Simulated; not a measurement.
# MgF2(110) slab (54 atoms): cost and accuracy of settings, part 2 of 4

One fixed geometry of MgF2(110) slab (54 atoms) is solved on a ladder of settings. A setting counts as converged where the r.m.s. difference of forces stays under 1 % of the r.m.s. force.

Kohn-Sham DFT, PBE, PAW (set soft_2), plane waves.

So far. Step 4 (Dispersion D3(BJ)): Forces differ from the reference by 23 meV/Å r.m.s., 4.6 % of their size. Step 5 (Functional BLYP): Forces differ from the reference by 16 meV/Å r.m.s., 3.2 % of their size; the gap by -0.0053 eV.

## Step 6: K-mesh 2×3×1

A denser mesh tests the sampling of the Brillouin zone.

This step: Kohn-Sham DFT, PBE, PAW (set soft_2), plane waves.

File input.yaml:

```yaml
crystal:
  lattice:
    - [9.156, 0.0, 0.0]
    - [0.0, 6.53508, 0.0]
    - [0.0, 0.0, 19.1099]
  atoms:
    [... the 54 atom lines of step 2 ...]
kpoints:
  mp_grid: { grid: [2, 3, 1] }
hamiltonian:
  xc: pbe
scf:
  occupations: { method: fixed }
output:
  forces: true
  populations: true
  dos:
    method: { smearing: { sigma: 0.1 } }
    de: 0.1
    projected: { site_lists: { F: [F], Mg: [Mg] } }
  eigenvalues: true
```

The run is started by

```console
$ dft run input.yaml --threads 8 --pin off --max-ram 15872MiB --backend cpu --events-out ev --progress --plain --runs-dir out
```

Numbers of over 12 decimals in the logs are rounded to 6 here.

The log of the run:

```text
[...]
Crystal: 54 atoms, lattice volume = 1143.445 Å³
Basis set: ecut = 420 eV, 22341 PW (Γ), exchange–correlation on 128×90×256 points (8 copies of the dense FFT grid, shifted against one another)
Bands: 270, of which v1, the nominal top of the filled ones, is band 216 counted from 1 (215 counted from 0)
Symmetry: 1 space group operations
[...]
k-points: 4 of 6 (time reversal used)
[...]
SCF iter   1: F=—  HF=-63813.406084 eV  |F-HF|=—  |Δ(HF+E_count)|=         —  Δρ=2.09e-3  dr2=9.78e-2  ethr=1.77e-3  ⟨swp⟩=5.0  Hψ=3685  notcnv=0  defer=204
[...]
SCF iter   8: F=—  HF=-63813.409952 eV  |F-HF|=—  |Δ(HF+E_count)|=   5.38e-7  Δρ=5.00e-6  dr2=1.55e-7  ethr=2.31e-11  ⟨swp⟩=22.0  Hψ=7255  notcnv=0
SCF iter   9: F=-63813.409952 eV  HF=-63813.409952 eV  |F-HF|=2.84e-10  |Δ(HF+E_count)|=   2.49e-8  Δρ=5.49e-7  dr2=1.70e-9  ethr=2.31e-11  ⟨swp⟩=7.5  Hψ=4018  notcnv=0
SCF 1 converged in 9 iterations: F = -63813.409952 eV  dr2 = 1.70e-9
[...]
SCF converged after 9 iterations
Free energy (F): -63813.409952 eV
[...]
Internal energy: -63813.409952 eV  (E = F + TS)
E sigma→0 (E₀):  -63813.409952 eV
Fermi energy:    -1.742579 eV
[...]
Σ components = -63813.409952   (vs F -63813.409952, Δ=0.00e0)
--- Forces (eV/Å), atoms counted from 1 ---
  atom   1  Mg     0.31936543     0.00823062     0.47102573
  atom   2  Mg    -0.18308412    -0.04507408    -1.54710446
  atom   3  F      0.05792288    -0.02058358     0.82860323
  atom   4  F      0.11411247    -0.01951261     0.82531450
[...]
atom  54  F     -0.33781568    -0.61245483     0.32684007
  max |Σ_I F_I| component: 4.93e-4 eV/Å
--- Band table (eV) ---
[...]
--- Löwdin populations: 54 sites ---
  site symbol       q [e]
     0     Mg      8.3163
     1     Mg      8.3410
     2      F      7.7912
[...]
53      F      7.7777
  spilling = 0.004327 (of n_electrons = 432.000000)
```

Run time: 11 s. Hardware: 8 threads of AMD EPYC 9R45, shared host; peak memory 4.5 GiB; 84 s of CPU time.

Forces differ from the reference by 0.82 meV/Å r.m.s., 0.17 % of their size, well within a tolerance of 1 %; the energy by -0.97 meV/atom. It took 11 s and 9 cycles; the reference's time can't be set against it, since the two runs asked for unlike analyses.

## Step 7: Isolated slab (cell lengthened by the program)

Periodic images along the normal couple through the vacuum; this run cuts them off.

input.yaml: that of step 6 with these lines changed.

```diff
@@ -7,4 +7,5 @@
     [... the 54 atom lines of step 2 ...]
+  periodic: [true, true, false]
 kpoints:
-  mp_grid: { grid: [2, 3, 1] }
+  mp_grid: { grid: [1, 2, 1] }
 hamiltonian:
@@ -17,3 +18,3 @@
   dos:
-    method: { smearing: { sigma: 0.1 } }
+    method: { smearing: { sigma: 0.08 } }
     de: 0.1
@@ -21 +22,4 @@
   eigenvalues: true
+  write_density: true
+  write_potential: true
+  volumetric_format: npy
```

The log of the run:

```text
Warning: crystal.periodic: the lattice vector that does not repeat stood 0.000° off the slab's normal, 19.110 Å along it as the deck builds it. The run solves the slab on a vector along the normal, 42.086 Å long, with every atom where it was (on the deck's vector they left 9.97 Å outside them, and the widest stretch free of ions among them is 1.26 Å). [...]
crystal.periodic: the lattice vector that does not repeat stood 0.000° off the slab's normal, 19.110 Å along it as the deck builds it. The run solves the slab on a vector along the normal, 42.086 Å long, with every atom where it was (on the deck's vector they left 9.97 Å outside them, [...]
[...]
Crystal: 54 atoms, lattice volume = 2518.240 Å³
Basis set: ecut = 420 eV, 49163 PW (Γ), exchange–correlation on 128×90×576 points (8 copies of the dense FFT grid, shifted against one another)
Bands: 270, of which v1, the nominal top of the filled ones, is band 216 counted from 1 (215 counted from 0)
Symmetry: 1 space group operations
[...]
k-points: 2
[...]
SCF iter   1: F=—  HF=-63813.357303 eV  |F-HF|=—  |Δ(HF+E_count)|=         —  Δρ=1.45e-3  dr2=9.71e-2  ethr=1.77e-3  ⟨swp⟩=6.5  Hψ=2061  notcnv=0  defer=104
[...]
SCF iter   8: F=—  HF=-63813.354189 eV  |F-HF|=—  |Δ(HF+E_count)|=   9.43e-8  Δρ=3.16e-6  dr2=1.28e-7  ethr=2.31e-11  ⟨swp⟩=42.5  Hψ=7718  notcnv=0
SCF iter   9: F=-63813.354189 eV  HF=-63813.354189 eV  |F-HF|=1.27e-8  |Δ(HF+E_count)|=   1.17e-8  Δρ=8.28e-7  dr2=6.97e-9  ethr=2.31e-11  ⟨swp⟩=12.5  Hψ=3947  notcnv=0
SCF 1 converged in 9 iterations: F = -63813.354189 eV  dr2 = 6.97e-9
[...]
SCF converged after 9 iterations
Free energy (F): -63813.354189 eV
[...]
Internal energy: -63813.354189 eV  (E = F + TS)
E sigma→0 (E₀):  -63813.354189 eV
Fermi energy:    -7.991725 eV
[...]
Σ components = -63813.354189   (vs F -63813.354189, Δ=0.00e0)
--- Forces (eV/Å), atoms counted from 1 ---
  atom   1  Mg     0.31945419     0.00807953     0.45755269
  atom   2  Mg    -0.18323636    -0.04510656    -1.56196816
  atom   3  F      0.05797780    -0.02076728     0.83974464
  atom   4  F      0.11411596    -0.01942859     0.83322873
[...]
atom  54  F     -0.33796534    -0.61274469     0.33214338
  max |Σ_I F_I| component: 1.02e-4 eV/Å
--- Band table (eV) ---
[...]
° read free of the cell's end (the report's vacuum.weakly_bound_levels)
  °? not known for the slab's own: over its row's bound_up_to_ev there, or no deeper under its free states than its continued_xc_part_ev in size
--- Löwdin populations: 54 sites ---
  site symbol       q [e]
     0     Mg      8.3162
     1     Mg      8.3410
     2      F      7.7911
[...]
53      F      7.7776
  spilling = 0.004331 (of n_electrons = 432.000000)
```

Elapsed: 11 s, on 8 threads; peak memory 5.5 GiB.

The program notes that it set the height of the cell itself.

Forces differ from the reference by 5.9 meV/Å r.m.s., 1.2 % of their size; the energy by +0.059 meV/atom and the gap by -0.046 eV. It took 2.4 times the reference's time (shared host, so rough).

Read from the output:

* free energy: -63813.3542 eV
* free energy per atom: -1181.7288 eV/atom
* SCF cycles: 9
* r.m.s. force component: 0.4986 eV/Å
* longest force: 1.849 eV/Å
* Fermi energy: -7.992 eV
* gap (highest filled to lowest empty level): 4.779 eV
* potential 4.5 Å over the upper face: 7.889 eV
* potential 4.5 Å under the lower face: 8.094 eV
* spilling of the projection: 0.004331

Length of the force by element and coordination:

```
element  coordination  atoms  mean length of the force (eV/Å)  spread  least   most
      F           all     36                            0.662   0.317  0.073   1.36
      F             2      6                            0.647   0.114  0.514  0.842
      F             3     30                            0.664   0.344  0.073   1.36
     Mg           all     18                            0.929   0.546  0.295   1.85
     Mg             5      6                            0.716   0.177  0.411  0.901
     Mg             6     12                             1.04    0.63  0.295   1.85
```

Löwdin charges by element and coordination (they lack the spilled electrons, 0.035 e an atom on average):

```
element  coordination  atoms  mean charge (e)  spread   least    most
      F           all     36           -0.781  0.0054  -0.793  -0.774
      F             2      6           -0.792  7.0e-4  -0.793  -0.791
      F             3     30           -0.779  0.0028  -0.783  -0.774
     Mg           all     18             1.67  0.0129    1.65    1.69
     Mg             5      6             1.68  6.0e-4    1.68    1.69
     Mg             6     12             1.66  0.0019    1.65    1.66
```

Density of states as counts of states in windows of 1 eV (from the Fermi level), total and the larger projections:

```
from (eV)  to (eV)  total   F p
      -10       -6    0.0   0.0
       -6       -5   16.7  15.3
       -5       -4   44.5  42.6
       -4       -3   65.9  64.9
       -3       -2   51.7  51.2
       -2       -1    8.7   8.5
       -1        0   27.9  27.5
        0        1    0.6   0.6
        1        4    0.0   0.0
        4        5    1.3   0.0
```

The curve was stored every 0.10 eV, coarse against its broadening of 0.08 eV, so these counts are rough.

With fixed occupations the program's Fermi level is the highest filled level; weight inside the gap is the broadening of levels at its edges.

Between -26 and -10 eV lie 72 more states.

The stored curve holds about 288 of the 432 electrons; the rest, give or take the few that broadening carries across the Fermi level, lie in deeper levels below its range.

The levels nearest the highest filled one (over half full), pooled over k-points and spins:

```
level less the highest filled one (eV)  occupation
                                -0.246           2
                                -0.225           2
                                -0.219           2
                                -0.199           2
                               -0.0224           2
                                     0           2
                                  4.78           0
                                  5.05           0
                                  5.32           0
                                  5.50           0
                                  6.51           0
                                  6.66           0
```

Planar average of the electrostatic potential energy along the normal, with the Fermi level as zero, after a running mean with a triangular window 4 Å wide at its base:

```
height (Å)  potential energy (eV)
       0.0                   8.09
       1.2                   8.09
       2.3                   8.08
       3.7                   7.22
       4.8                   2.99
       6.0                  -2.49
       7.2                  -1.51
       8.3                  -0.77
       9.6                  -3.38
      10.8                  -0.83
      12.0                  -1.66
      13.2                  -2.57
      14.3                   2.92
      15.6                   7.26
      16.8                   7.87
      18.0                   7.89
      19.1                   7.89
      20.3                   7.89
      21.6                   7.89
      22.8                   7.89
      24.0                   7.89
      25.1                   7.89
      26.3                   7.89
      27.6                   7.89
      28.8                   7.89
      30.0                   7.94
      31.1                   8.04
      32.3                   8.09
      33.6                   8.09
      34.8                   8.09
      35.9                   8.09
      37.1                   8.09
      38.3                   8.09
      39.6                   8.09
      40.8                   8.09
      41.9                   8.09
```

## Step 8: Γ point alone

Γ alone is the cheapest sampling; it is sound only if the cell is large enough.

File input.yaml:

```yaml
crystal:
  lattice:
    - [9.156, 0.0, 0.0]
    - [0.0, 6.53508, 0.0]
    - [0.0, 0.0, 19.1099]
  atoms:
    [... the 54 atom lines of step 2 ...]
kpoints:
  mp_grid: { grid: [1, 1, 1] }
hamiltonian:
  xc: pbe
scf:
  occupations: { method: fixed }
output:
  forces: true
  populations: intrinsic
  dos:
    method: { smearing: { sigma: 0.1 } }
    de: 0.1
    projected: { site_lists: { F: [F], Mg: [Mg] } }
  eigenvalues: true
```

The log of the run:

```text
[...]
Crystal: 54 atoms, lattice volume = 1143.445 Å³
Basis set: ecut = 420 eV, 22341 PW (Γ), exchange–correlation on 128×90×256 points (8 copies of the dense FFT grid, shifted against one another)
Bands: 270, of which v1, the nominal top of the filled ones, is band 216 counted from 1 (215 counted from 0)
Symmetry: 1 space group operations
[...]
k-points: 1
[...]
SCF iter   1: F=—  HF=-63813.027224 eV  |F-HF|=—  |Δ(HF+E_count)|=         —  Δρ=2.11e-3  dr2=9.27e-2  ethr=1.77e-3  ⟨swp⟩=5.0  Hψ=890  notcnv=0  defer=52
[...]
SCF iter   9: F=-63813.036265 eV  HF=-63813.036265 eV  |F-HF|=1.22e-9  |Δ(HF+E_count)|=   2.82e-8  Δρ=1.50e-6  dr2=1.40e-8  ethr=2.31e-11  ⟨swp⟩=19.0  Hψ=1676  notcnv=0
SCF 1 converged in 9 iterations: F = -63813.036265 eV  dr2 = 1.40e-8
[...]
SCF converged after 9 iterations
Free energy (F): -63813.036265 eV
[...]
Internal energy: -63813.036265 eV  (E = F + TS)
E sigma→0 (E₀):  -63813.036265 eV
Fermi energy:    -1.721803 eV
[...]
--- Forces (eV/Å), atoms counted from 1 ---
  atom   1  Mg     0.31950664     0.00775649     0.47468038
  atom   2  Mg    -0.18428156    -0.04508176    -1.55163025
  atom   3  F      0.05866690    -0.02070229     0.84018532
  atom   4  F      0.11411761    -0.01934758     0.80817978
  atom   5  F      0.01801342     0.92444567    -0.31027141
  atom   6  F     -0.15684711    -0.92661722    -0.35276352
  atom   7  Mg     0.27342088    -0.44220201    -0.24412200
  atom   8  Mg     0.08570601     0.27672357    -0.04421382
  atom   9  F     -0.06227997    -0.00144328    -0.02427720
  atom  10  F     -0.15902761     0.13803754     0.19912277
  atom  11  F     -0.18866474    -0.12853229    -0.06602361
  atom  12  F      0.10228600     0.10378361    -0.10427114
  atom  13  Mg     0.12064063    -0.58238760    -0.66652269
  atom  14  Mg     0.01125556     0.41179058     1.76469883
[...]
atom  53  F     -0.30144791     0.68516224     0.30839761
  atom  54  F     -0.33546082    -0.61434431     0.32277682
  max |Σ_I F_I| component: 4.74e-4 eV/Å
--- Band table (eV) ---
[...]
--- intrinsic populations: 54 sites ---
  site symbol       q [e]
     0     Mg      8.3056
     1     Mg      8.3347
     2      F      7.8651
[...]
53      F      7.8305
  spilling = 0.000000 (of n_electrons = 432.000000)
```

It took 2.1 s on 8 threads; peak memory 1.2 GiB; 14 s of CPU time.

Forces differ from the reference by 6.1 meV/Å r.m.s., 1.2 % of their size, over a tolerance of 1 %; the energy by +5.9 meV/atom and the gap by -0.015 eV. The setting is coarser than the default on purpose.

## Step 9: Functional PBE0

PBE0 mixes in a quarter of exact exchange at all ranges.

This step: Kohn-Sham DFT, PBE0, PAW (set soft_2), plane waves.

input.yaml, the sections that differ from step 8:

```yaml
kpoints:
  mp_grid: { grid: [1, 2, 1] }
hamiltonian:
  xc: pbe0
output:
  forces: true
  populations: true
  dos:
    method: { smearing: { sigma: 0.08 } }
    de: 0.1
    projected: { site_lists: { F: [F], Mg: [Mg] } }
  eigenvalues: true
# crystal, scf: as in step 8
```

The log of the run:

```text
[...]
davidson cushion auto → on  (no smearing: the cushion is to keep the highest requested band from converging to the state above it; pin scf.eigensolver.cushion to override)
Crystal: 54 atoms, lattice volume = 1143.445 Å³
Basis set: ecut = 420 eV, 22341 PW (Γ), exchange–correlation on 128×90×256 points (8 copies of the dense FFT grid, shifted against one another)
Bands: 270, of which v1, the nominal top of the filled ones, is band 216 counted from 1 (215 counted from 0)
Symmetry: 1 space group operations
[...]
k-points: 2
[...]
SCF iter   1: F=—  HF=-63813.392789 eV  |F-HF|=—  |Δ(HF+E_count)|=         —  Δρ=2.14e-3  dr2=1.01e-1  ethr=1.77e-3  ⟨swp⟩=12.5  Hψ=2777  notcnv=0
[...]
SCF iter   4: F=-63813.382411 eV  HF=-63813.382150 eV  |F-HF|=2.61e-4  |Δ(HF+E_count)|=   1.27e-3  Δρ=1.76e-4  dr2=2.58e-4  ethr=5.93e-7  ⟨swp⟩=7.0  Hψ=1584  notcnv=0
SCF 1 stopped early in 4 iterations: F = -63813.382411 eV  dr2 = 2.58e-4
[...]
Frozen-core exchange: fock
SCF iter   1: F=—  HF=-63821.630465 eV  |F-HF|=—  |Δ(HF+E_count)|=         —  Δρ=5.87e-3  dr2=3.59e-1  ethr=5.97e-7  ⟨swp⟩=11.5  Hψ=2887  notcnv=0
[...]
SCF iter   5: F=—  HF=-63821.621793 eV  |F-HF|=—  |Δ(HF+E_count)|=   2.02e-3  Δρ=2.62e-4  dr2=5.83e-4  ethr=2.31e-7  ⟨swp⟩=5.5  Hψ=1500  notcnv=0  defer=1
SCF iter   6: F=-63821.621597 eV  HF=-63821.621612 eV  |F-HF|=1.49e-5  |Δ(HF+E_count)|=   1.80e-4  Δρ=3.38e-5  dr2=7.57e-6  ethr=1.27e-7  ⟨swp⟩=4.0  Hψ=1560  notcnv=0
SCF 2 stopped early in 6 iterations: F = -63821.621597 eV  dr2 = 7.57e-6
  Residual-converged pass: ⟨swp⟩=4.5  Hψ=1824  notcnv=0  max |occ|·‖R‖ = 5.8e-6 eV (tolerance 6.7e-6 eV)  dr2=7.64e-6  dr2_onsite=5.91e-7  max |Δocc| = 0.0e0
hybrid outer 1: dexx = +1.293e-1 eV, tail = 1.19e-3 eV
Frozen-core exchange: fock
SCF iter   1: F=—  HF=-63821.625423 eV  |F-HF|=—  |Δ(HF+E_count)|=         —  Δρ=4.67e-5  dr2=1.79e-5  ethr=1.38e-6  ⟨swp⟩=4.5  Hψ=1212  notcnv=0
[...]
SCF iter   4: F=-63821.625427 eV  HF=-63821.625427 eV  |F-HF|=6.13e-8  |Δ(HF+E_count)|=   8.69e-7  Δρ=3.50e-6  dr2=6.86e-8  ethr=6.39e-11  ⟨swp⟩=9.5  Hψ=1879  notcnv=0  defer=3
SCF 3 converged in 4 iterations: F = -63821.625427 eV  dr2 = 6.86e-8
[...]
hybrid outer 2: dexx = +8.619e-6 eV, tail = 6.85e-7 eV, Δε = 3.62e-3 eV (about 1.71e-4 eV left of the loop's levels), ΔF = 7.37e-3 eV/Å (tail 1.44e-3)
Frozen-core exchange: fock
SCF iter   1: F=—  HF=-63821.625429 eV  |F-HF|=—  |Δ(HF+E_count)|=         —  Δρ=4.59e-6  dr2=9.56e-8  ethr=7.92e-10  ⟨swp⟩=10.0  Hψ=1331  notcnv=0
[...]
SCF iter   2: F=-63821.625429 eV  HF=-63821.625429 eV  |F-HF|=4.76e-9  |Δ(HF+E_count)|=   3.71e-8  Δρ=9.40e-7  dr2=5.62e-9  ethr=2.20e-11  ⟨swp⟩=4.0  Hψ=1763  notcnv=0
SCF 4 converged in 2 iterations: F = -63821.625429 eV  dr2 = 5.62e-9
[...]
hybrid SCF converged: 3 outer / 12 inner (+4 warm-up), last move |dexx| = 8.27e-9 eV, tail = 1.46e-8 eV
Stability not checked: this state was not tested for a lower state beside it, because the functional holds exact exchange (a hybrid, or Hartree-Fock), whose exchange loop this test does not read (fock_operator; see scf.lower_state_search)
Free energy (F): -63821.625429 eV
Frozen-core exchange: fock
[...]
Internal energy: -63821.625429 eV  (E = F + TS)
E sigma→0 (E₀):  -63821.625429 eV
Fermi energy:    -3.764993 eV
[...]
Σ components = -63821.625429   (vs F -63821.625429, Δ=-2.18e-11)
--- Forces (eV/Å), atoms counted from 1 ---
  atom   1  Mg     0.32309562    -0.00362252     0.64447267
  atom   2  Mg    -0.16835534    -0.04892156    -1.60007596
  atom   3  F      0.05187684    -0.02225283     1.12231037
  atom   4  F      0.10907846    -0.02236155     0.76708582
[...]
atom  54  F     -0.32108826    -0.69133360     0.31034112
  max |Σ_I F_I| component: 6.02e-4 eV/Å
--- Band table (eV) ---
[...]
--- Löwdin populations: 54 sites ---
  site symbol       q [e]
     0     Mg      8.2901
     1     Mg      8.3191
     2      F      7.8103
[...]
53      F      7.7939
  spilling = 0.003952 (of n_electrons = 432.000000)
```

It took 1.9 min on 8 threads; peak memory 11 GiB; 14 min of CPU time.

Forces differ from the reference by 72 meV/Å r.m.s., 15 % of their size; the gap by +2.8 eV. It took 1.9 min and 16 cycles; the reference's time can't be set against it, since the two runs asked for unlike analyses.

(Continued in part 3 of 4.)

[Logs are printed without paths, hosts, clocks, repeated set-up lines and the standing remarks that a program may print on its own settings, such as how far it seeks lower states.]

[Hosts, paths, dates, database ids (printed as entryN), source tags and the programs' standing remarks are cut or masked in the printed files.]
